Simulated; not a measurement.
# Transmission past a defect: armchair BN nanoribbon (N = 3, H edges), P in place of one edge or surface N

Wanted: the relaxed defect and the transmission past it, beside the channels of the perfect wire.

Method: DFT PBE, plane waves, PAW; relaxation of a wire's period, in the first sound run; inputs show where later runs differ.

## Step 1: The starting structure

The cell holds 10 atoms: 3 B, 3 N and 4 H. Cell: a = 11.503 Å, b = 7.000 Å, c = 4.350 Å, α = 90.0°, β = 90.0°, γ = 90.0°. Vacuum lies along a and b. The structure's axis is c.

## Step 2: The relaxed wire

Band widths follow the bond lengths, so the wire is relaxed first. The atoms and the third cell vector are free; the box across stays fixed as vacuum. A Fermi-Dirac smearing is set since the result may be a metal. The pressure printed is a third of the stress's trace over the whole box, vacuum included; only the stress along the axis is relaxed.

input.yaml

```yaml
crystal:
  lattice:
    - [11.503, 0.0, 0.0]
    - [0.0, 7.0, 0.0]
    - [0.0, 0.0, 4.35]
  atoms:
    - { symbol: B, position: [0.390848406, 0.5, 0.0] }
    - { symbol: B, position: [0.609180465, 0.5, 0.0] }
    - { symbol: "N", position: [0.390848406, 0.5, 0.333333333] }
    - { symbol: "N", position: [0.609180465, 0.5, 0.333333333] }
    - { symbol: H, position: [0.314055751, 0.5, 0.450574713] }
    - { symbol: H, position: [0.68597312, 0.5, 0.450574713] }
    - { symbol: B, position: [0.500014435, 0.5, 0.5] }
    - { symbol: "N", position: [0.500014435, 0.5, 0.833333333] }
    - { symbol: H, position: [0.304268452, 0.5, 0.867816092] }
    - { symbol: H, position: [0.695760419, 0.5, 0.867816092] }
kpoints:
  mp_grid: { grid: [1, 1, 19] }
scf:
  occupations: { method: fermi_dirac, width: 0.05 }
hamiltonian:
  xc: pbe
relax:
  cell: { fix: [a, b, alpha, beta, gamma] }
  max_steps: 60
```

Started as:

```console
$ dft run input.yaml --threads 4 --pin off --max-ram 16384MiB --backend cpu --events-out ev --progress --plain --runs-dir out
```

Numbers of over 12 decimals in the logs are rounded to 6 here.

What it wrote:

```text
Engine: dft, aarch64-unknown-linux-gnu
Pseudopotentials: kind: paw
Pseudopotential: B, paw, valence charge 3, recommended cutoff 420 eV (normal), B.paw
Pseudopotential: N, paw, valence charge 5, recommended cutoff 420 eV (normal), N.paw
Pseudopotential: H, paw, valence charge 1, recommended cutoff 420 eV (normal), H.paw
Functional definition: PBE
  parameter kappa = 0.804
  parameter beta = 0.066725
  exchange = pbe_x(kappa = kappa, mu = beta*pi^2/3)
  correlation = pbe_c(beta = beta)
Crystal: 10 atoms, lattice volume = 350.266 Å³
Basis set: ecut = 420 eV, 6859 PW (Γ), exchange–correlation on 160×96×60 points (8 copies of the dense FFT grid, shifted against one another)
Bands: 24, of which v1, the nominal top of the filled ones, is band 14 counted from 1 (13 counted from 0)
Symmetry: 4 space group operations
Space group: Pmm2 (ITA 25), of the structure as read, at distance tolerance 7.0e-5 Å
k-points: 10 of 19 (time reversal used)
Non-local potential: B, projectors of the file, l = 0: 2, l = 1: 2, l = 2: 1
Non-local potential: N, projectors of the file, l = 0: 2, l = 1: 2, l = 2: 1
Non-local potential: H, projectors of the file, l = 0: 2, l = 1: 1
PAW form: soft (Blöchl's): semilocal exchange-correlation on the pseudo side does not see the compensation charge
PAW one-centre angular grid: B, 110 points (default); XC on 64 Gauss nodes
PAW one-centre angular grid: N, 110 points (default); XC on 64 Gauss nodes
PAW one-centre angular grid: H, 110 points (default); XC on 64 Gauss nodes
Initial density: superposition of atomic densities (neutral atoms: chi_scale 0, normalization atom), corrected by the library's trained network
Initial wavefunctions: pseudopotential atomic-orbital guess
Functional: x = pbe(κ = 0.804, μ = 0.219515), c = pbe(β = 0.066725)
SCF iter   1: F=—  HF=-1689.567042 eV  |F-HF|=—  |Δ(HF+E_count)|=         —  Δρ=2.10e-3  dr2=1.35e-2  ethr=1.77e-3  ⟨swp⟩=7.1  Hψ=1426  notcnv=0  defer=2
preconditioner: auto → Resta (q_TF=auto, 1.791 Å⁻¹)  ε∞=1.6  [insulator: Δε(μ)=4.576 eV  Ē_g=13.358 eV  σ=0.050 eV  W_gap=1.00  n_scr=34 (ndim 8)  ℏωp=10.5 eV  f_vac=0.689  D(μ)=0.00/eV (n_scr^D=0)  ε∞_Penn≈1.6  vacuum switching on, ρ_ref=1.3e-2 e/Å³]
SCF iter   2: F=—  HF=-1689.569983 eV  |F-HF|=—  |Δ(HF+E_count)|=   2.94e-3  Δρ=9.80e-4  dr2=2.70e-3  ethr=4.81e-5  ⟨swp⟩=2.1  Hψ=465  notcnv=0  defer=44
SCF iter   3: F=—  HF=-1689.571792 eV  |F-HF|=—  |Δ(HF+E_count)|=   1.81e-3  Δρ=5.01e-4  dr2=7.19e-4  ethr=9.63e-6  ⟨swp⟩=2.0  Hψ=378  notcnv=0  defer=44
SCF iter   4: F=—  HF=-1689.572120 eV  |F-HF|=—  |Δ(HF+E_count)|=   3.29e-4  Δρ=9.90e-5  dr2=3.26e-5  ethr=2.57e-6  ⟨swp⟩=2.0  Hψ=380  notcnv=0  defer=44
SCF iter   5: F=—  HF=-1689.572177 eV  |F-HF|=—  |Δ(HF+E_count)|=   5.65e-5  Δρ=3.32e-5  dr2=3.13e-6  ethr=1.16e-7  ⟨swp⟩=2.1  Hψ=359  notcnv=0  defer=44
SCF iter   6: F=—  HF=-1689.572178 eV  |F-HF|=—  |Δ(HF+E_count)|=   1.15e-6  Δρ=1.18e-5  dr2=4.29e-7  ethr=1.12e-8  ⟨swp⟩=2.0  Hψ=327  notcnv=0  defer=44
SCF iter   7: F=-1689.572178 eV  HF=-1689.572178 eV  |F-HF|=8.48e-8  |Δ(HF+E_count)|=   2.67e-8  Δρ=4.31e-6  dr2=3.66e-8  ethr=3.57e-10  ⟨swp⟩=5.0  Hψ=769  notcnv=0
SCF 1 converged in 7 iterations: F = -1689.572178 eV  dr2 = 3.66e-8
  greatest PAW one-centre occupation: 0.796 electrons in one spin orbital (limit 2), on the N atom at site 7 (counted from 0), in its partial waves of l = 0
relax step   1: F+E_penalty+E_count = -1689.57217811 eV  Δ(F+E_penalty+E_count) = +0.000e0 eV  max|allowed force component| = 1.541e0 eV/Å  Δτ_max = 0.0000 Å  P = +0.121 GPa  Ω = 350.266 Å³  fix = [a, b, alpha, beta, gamma]  reactions: a -0.142, b +0.056 GPa  (7 SCF iters, dr2 threshold 1.00e-7 eV, accepted)
Crystal: 10 atoms, lattice volume = 355.288 Å³
Basis set: ecut = 420 eV, 6983 PW (Γ), exchange–correlation on 160×96×60 points (8 copies of the dense FFT grid, shifted against one another)
Initial density: handed on by an earlier stage of this run
Initial wavefunctions: those handed on with the density
iter 1 solved again at ethr=2.52e-4 eV; its pass at ethr=3.10e-3 eV (dr2=7.04e-2 eV) is discarded
SCF iter   1: F=—  HF=-1689.769761 eV  |F-HF|=—  |Δ(HF+E_count)|=         —  Δρ=5.89e-3  dr2=7.30e-2  ethr=2.52e-4  ⟨swp⟩=1.9  Hψ=1426  notcnv=0
preconditioner: auto → Resta (q_TF=auto, 1.786 Å⁻¹)  ε∞=1.6  [insulator: Δε(μ)=4.626 eV  Ē_g=13.417 eV  σ=0.050 eV  W_gap=1.00  n_scr=34 (ndim 8)  ℏωp=10.4 eV  f_vac=0.692  D(μ)=0.00/eV (n_scr^D=0)  ε∞_Penn≈1.6  vacuum switching on, ρ_ref=1.3e-2 e/Å³]
SCF iter   2: F=—  HF=-1689.754534 eV  |F-HF|=—  |Δ(HF+E_count)|=   1.52e-2  Δρ=2.59e-3  dr2=1.11e-2  ethr=2.52e-4  ⟨swp⟩=2.1  Hψ=444  notcnv=0
SCF iter   3: F=—  HF=-1689.754313 eV  |F-HF|=—  |Δ(HF+E_count)|=   2.21e-4  Δρ=1.12e-3  dr2=3.31e-3  ethr=3.97e-5  ⟨swp⟩=2.0  Hψ=432  notcnv=0
SCF iter   4: F=—  HF=-1689.753760 eV  |F-HF|=—  |Δ(HF+E_count)|=   5.53e-4  Δρ=2.40e-4  dr2=9.93e-5  ethr=1.18e-5  ⟨swp⟩=2.2  Hψ=359  notcnv=0
SCF iter   5: F=—  HF=-1689.753756 eV  |F-HF|=—  |Δ(HF+E_count)|=   3.64e-6  Δρ=4.71e-5  dr2=6.39e-6  ethr=3.55e-7  ⟨swp⟩=2.9  Hψ=386  notcnv=0
SCF iter   6: F=-1689.753758 eV  HF=-1689.753758 eV  |F-HF|=4.39e-7  |Δ(HF+E_count)|=   2.27e-6  Δρ=1.85e-5  dr2=9.51e-7  ethr=3.57e-9  ⟨swp⟩=5.0  Hψ=768  notcnv=0
SCF 2 converged in 6 iterations: F = -1689.753758 eV  dr2 = 9.51e-7
  greatest PAW one-centre occupation: 0.797 electrons in one spin orbital (limit 2), on the N atom at site 3 (counted from 0), in its partial waves of l = 0
relax step   2: F+E_penalty+E_count = -1689.75375781 eV  Δ(F+E_penalty+E_count) = -1.816e-1 eV  max|allowed force component| = 5.535e-1 eV/Å  Δτ_max = 0.0603 Å  P = -0.007 GPa  Ω = 355.288 Å³  energy of the carried Pulay correction = -3.738e-3 eV  fix = [a, b, alpha, beta, gamma]  reactions: a +0.098, b +0.043 GPa  (6 SCF iters, dr2 threshold 1.00e-6 eV, accepted)
Crystal: 10 atoms, lattice volume = 356.018 Å³
iter 1 solved again at ethr=3.98e-5 eV; its pass at ethr=3.10e-3 eV (dr2=1.11e-2 eV) is discarded
SCF iter   1: F=—  HF=-1689.775871 eV  |F-HF|=—  |Δ(HF+E_count)|=         —  Δρ=2.23e-3  dr2=1.10e-2  ethr=3.98e-5  ⟨swp⟩=2.0  Hψ=1208  notcnv=0
preconditioner: auto → Resta (q_TF=auto, 1.786 Å⁻¹)  ε∞=1.6  [insulator: Δε(μ)=4.645 eV  Ē_g=13.460 eV  σ=0.050 eV  W_gap=1.00  n_scr=34 (ndim 8)  ℏωp=10.4 eV  f_vac=0.688  D(μ)=0.00/eV (n_scr^D=0)  ε∞_Penn≈1.6  vacuum switching on, ρ_ref=1.3e-2 e/Å³]
SCF iter   2: F=—  HF=-1689.773245 eV  |F-HF|=—  |Δ(HF+E_count)|=   2.63e-3  Δρ=9.50e-4  dr2=1.55e-3  ethr=3.92e-5  ⟨swp⟩=3.0  Hψ=419  notcnv=0
SCF iter   3: F=—  HF=-1689.773116 eV  |F-HF|=—  |Δ(HF+E_count)|=   1.29e-4  Δρ=3.84e-4  dr2=3.83e-4  ethr=5.55e-6  ⟨swp⟩=2.0  Hψ=346  notcnv=0
SCF iter   4: F=—  HF=-1689.772989 eV  |F-HF|=—  |Δ(HF+E_count)|=   1.27e-4  Δρ=8.16e-5  dr2=1.28e-5  ethr=1.37e-6  ⟨swp⟩=2.0  Hψ=362  notcnv=0
SCF iter   5: F=—  HF=-1689.772992 eV  |F-HF|=—  |Δ(HF+E_count)|=   3.55e-6  Δρ=2.30e-5  dr2=1.56e-6  ethr=4.59e-8  ⟨swp⟩=2.5  Hψ=401  notcnv=0
SCF iter   6: F=-1689.772992 eV  HF=-1689.772992 eV  |F-HF|=4.42e-8  |Δ(HF+E_count)|=   7.41e-8  Δρ=7.59e-6  dr2=1.60e-7  ethr=3.57e-9  ⟨swp⟩=5.0  Hψ=760  notcnv=0
SCF 3 converged in 6 iterations: F = -1689.772992 eV  dr2 = 1.60e-7
  greatest PAW one-centre occupation: 0.798 electrons in one spin orbital (limit 2), on the N atom at site 2 (counted from 0), in its partial waves of l = 0
relax step   3: F+E_penalty+E_count = -1689.77299231 eV  Δ(F+E_penalty+E_count) = -1.923e-2 eV  max|allowed force component| = 4.953e-2 eV/Å  Δτ_max = 0.0232 Å  P = +0.041 GPa  Ω = 356.018 Å³  energy of the carried Pulay correction = -4.276e-3 eV  fix = [a, b, alpha, beta, gamma]  reactions: a +0.051, b +0.040 GPa  (6 SCF iters, dr2 threshold 1.00e-6 eV, accepted)
[...]
relax step   4: F+E_penalty+E_count = -1689.77299895 eV  Δ(F+E_penalty+E_count) = -6.646e-6 eV  max|allowed force component| = 1.660e-2 eV/Å  Δτ_max = 0.0010 Å  P = +0.014 GPa  Ω = 356.147 Å³  energy of the carried Pulay correction = -4.371e-3 eV  fix = [a, b, alpha, beta, gamma]  reactions: a +0.004, b +0.040 GPa  (4 SCF iters, dr2 threshold 1.53e-7 eV, accepted)
[...]
relax step   5: F+E_penalty+E_count = -1689.77298900 eV  Δ(F+E_penalty+E_count) = +9.947e-6 eV  max|allowed force component| = 2.512e-3 eV/Å  Δτ_max = 0.0005 Å  P = +0.013 GPa  Ω = 356.171 Å³  energy of the carried Pulay correction = -4.389e-3 eV  fix = [a, b, alpha, beta, gamma]  reactions: a -0.000, b +0.040 GPa  (4 SCF iters, dr2 threshold 1.72e-8 eV, accepted)
Initial wavefunctions: pseudopotential atomic-orbital guess (no wavefunctions were taken with the density)
iter 1 solved again at ethr=3.64e-7 eV; its pass at ethr=3.10e-3 eV (dr2=1.02e-4 eV) is discarded
SCF iter   1: F=—  HF=-1689.776412 eV  |F-HF|=—  |Δ(HF+E_count)|=         —  Δρ=8.37e-5  dr2=1.90e-6  ethr=3.64e-7  ⟨swp⟩=3.3  Hψ=2180  notcnv=0
preconditioner: auto → Resta (q_TF=auto, 1.786 Å⁻¹)  ε∞=1.6  [insulator: Δε(μ)=4.639 eV  Ē_g=13.460 eV  σ=0.050 eV  W_gap=1.00  n_scr=34 (ndim 8)  ℏωp=10.4 eV  f_vac=0.687  D(μ)=0.00/eV (n_scr^D=0)  ε∞_Penn≈1.6  vacuum switching on, ρ_ref=1.3e-2 e/Å³]
SCF iter   2: F=—  HF=-1689.777251 eV  |F-HF|=—  |Δ(HF+E_count)|=   8.39e-4  Δρ=4.20e-5  dr2=4.89e-7  ethr=6.78e-9  ⟨swp⟩=2.0  Hψ=400  notcnv=0
SCF iter   3: F=—  HF=-1689.777681 eV  |F-HF|=—  |Δ(HF+E_count)|=   4.30e-4  Δρ=1.16e-5  dr2=1.28e-7  ethr=1.75e-9  ⟨swp⟩=2.0  Hψ=462  notcnv=0
SCF iter   4: F=—  HF=-1689.777725 eV  |F-HF|=—  |Δ(HF+E_count)|=   4.44e-5  Δρ=1.22e-6  dr2=3.36e-9  ethr=4.57e-10  ⟨swp⟩=2.0  Hψ=380  notcnv=0
SCF iter   5: F=—  HF=-1689.777725 eV  |F-HF|=—  |Δ(HF+E_count)|=   3.63e-7  Δρ=4.23e-7  dr2=6.65e-10  ethr=1.20e-11  ⟨swp⟩=2.0  Hψ=357  notcnv=0
SCF iter   6: F=-1689.777725 eV  HF=-1689.777725 eV  |F-HF|=1.64e-9  |Δ(HF+E_count)|=   1.50e-9  Δρ=1.57e-7  dr2=7.90e-11  ethr=1.00e-12  ⟨swp⟩=3.6  Hψ=918  notcnv=0
SCF 6 converged in 6 iterations: F = -1689.777725 eV  dr2 = 7.90e-11
relax step   6: F+E_penalty+E_count = -1689.77772542 eV  Δ(F+E_penalty+E_count) = -4.736e-3 eV  max|allowed force component| = 3.395e-3 eV/Å  Δτ_max = 0.0000 Å  P = +0.029 GPa  Ω = 356.171 Å³  fix = [a, b, alpha, beta, gamma]  reactions: a +0.002, b +0.060 GPa  stress off target by 2.52e-2 GPa on what of the cell is left free  SCF on the basis re-selected at this cell (its energy is not comparable with the rows above)  (6 SCF iters)
basis re-selected at this cell: Δ(F+E_penalty+E_count) = -4.736e-3 eV, ΔP = +0.016 GPa vs the last step (what re-selecting the basis moved, of the pressure what is left beyond the Pulay correction that the steps carried, after the strain that the cell walked since its last selection, with what the two solves' SCF thresholds leave and, on support functions, any second-order correction that the steps lacked; it is no m [...]
SCF converged after 6 iterations
Free energy (F): -1689.777725 eV
Harris-Foulkes:  -1689.777725 eV  (|F-HF|=1.64e-9)
Internal energy: -1689.777725 eV  (E = F + TS)
E sigma→0 (E₀):  -1689.777725 eV
Fermi energy:    -1.905183 eV
--- Per-component energies (eV) ---
  E_band       = -297.975511
  E_kinetic    = 600.140731
  E_local      = -4307.753110  (includes V_loc(G=0)·N_el)
  E_nonlocal   = 180.585880
  E_hartree    = 1843.288830
  E_xc         = -310.329888
  E_vxc        = -386.346083  (∫ρ·V_xc dr)
  E_paw        = -622.570566  (= ΣΔE_a)
  E_vpaw       = -71.175705  (= ΣTr[D̂ρ^β])
  E_aug_tail   = -0.005040  (compensation charges beyond the density's cutoff)
  E_ewald      = 926.865438
  E_smearing   = -0.000000  (= −TS)
  E_closure    = 0.000000  (closes the sum)
  Σ components = -1689.777725   (vs F -1689.777725, Δ=0.00e0)
--- Forces (eV/Å), atoms counted from 1 ---
  atom   1  B     -0.00279843    -0.00000000    -0.00222101
  atom   2  B      0.00279843    -0.00000000    -0.00222101
  atom   3  N     -0.00003127     0.00000000     0.00339514
  atom   4  N      0.00003127     0.00000000     0.00339514
  atom   5  H      0.00015029    -0.00000000    -0.00222585
  atom   6  H     -0.00015029    -0.00000000    -0.00222585
  atom   7  B     -0.00000000     0.00000000     0.00128213
  atom   8  N      0.00000000    -0.00000000    -0.00080013
  atom   9  H      0.00116491     0.00000000     0.00080936
  atom  10  H     -0.00116491     0.00000000     0.00080936
  max |Σ_I F_I| component: 2.72e-6 eV/Å
--- Stress (GPa, compression-positive) ---
        0.001587       0.000000      -0.000000
        0.000000       0.060222       0.000000
       -0.000000       0.000000       0.025190
  P = ⅓ Tr σ = 0.0290 GPa (0.290 kbar)
--- Relaxed structure (5 steps of the walk, 5 accepted, 1 SCFs on fresh bases) ---
  F+E_penalty+E_count = -1689.77772542 eV   max|allowed force component| = 3.395e-3 eV/Å   (the final SCF, on the basis selected at the relaxed cell)
  cell:  # Å, volume = 356.1712 Å³
    - [11.503, 0, 0]
    - [0, 7.0, 0]
    - [0, 0, 4.423333]
  atoms:
    - { symbol: B, position: [0.392216, 0.5, 0.00491224] }
    - { symbol: B, position: [0.607813, 0.5, 0.00491224] }
    - { symbol: N, position: [0.394733, 0.5, 0.326165] }
    - { symbol: N, position: [0.605296, 0.5, 0.326165] }
    - { symbol: H, position: [0.317740, 0.5, 0.438110] }
    - { symbol: H, position: [0.682289, 0.5, 0.438110] }
    - { symbol: B, position: [0.5000144354, 0.5, 0.502745] }
    - { symbol: N, position: [0.5000144354, 0.5, 0.834654] }
    - { symbol: H, position: [0.299037, 0.5, 0.880504] }
    - { symbol: H, position: [0.700991, 0.5, 0.880504] }
```

Wall time 11 s (4 threads of Arm Neoverse V1, shared host); peak memory 0.56 GiB; 39 s of CPU time.

Relaxation path:

```tsv
step	energy less that of the first step (eV)	largest force component (eV/Å)	pressure (GPa)	volume (Å³)
1	0.0000	1.5411	0.12	350.27
2	-0.1816	0.5535	-0.01	355.29
3	-0.2008	0.0495	0.04	356.02
4	-0.2008	0.0166	0.01	356.15
5	-0.2008	0.0025	0.01	356.17
6*	-0.2055	0.0034	0.03	356.17
```

Relaxation steps marked * repeat the geometry before them on a plane-wave basis chosen anew for their cell, so energy and pressure can jump there.

Forces are held to the 4 operations that the run works with; a distortion that breaks them can't arise in this run.

```tsv
cell as run	before	after	change
c (Å)	4.350	4.423	+1.7 %
```

The atoms that moved most (Å, along periodic axes as changes of fractional coordinates times the final cell, across vacuum about the mean position):

```tsv
atom	dx	dy	dz	length
H9	-0.060	0.000	0.056	0.082
H10	0.060	0.000	0.056	0.082
H6	-0.042	0.000	-0.055	0.070
H5	0.042	0.000	-0.055	0.070
N4	-0.045	0.000	-0.032	0.055
N3	0.045	0.000	-0.032	0.055
B2	-0.016	0.000	0.022	0.027
B1	0.016	0.000	0.022	0.027
```

Numbers from this step:

```yaml
cell_length_along_the_wire: 4.423 Å
```

The cell's length comes to 4.423 Å with spin left out.

(Part 1 of 4 ends here.)

[Logs are printed without paths, hosts, clocks, repeated set-up lines and the standing remarks that a program may print on its own settings, such as how far it seeks lower states.]

[Hosts, paths, dates, database ids (printed as entryN), source tags and the programs' standing remarks are cut or masked in the printed files.]
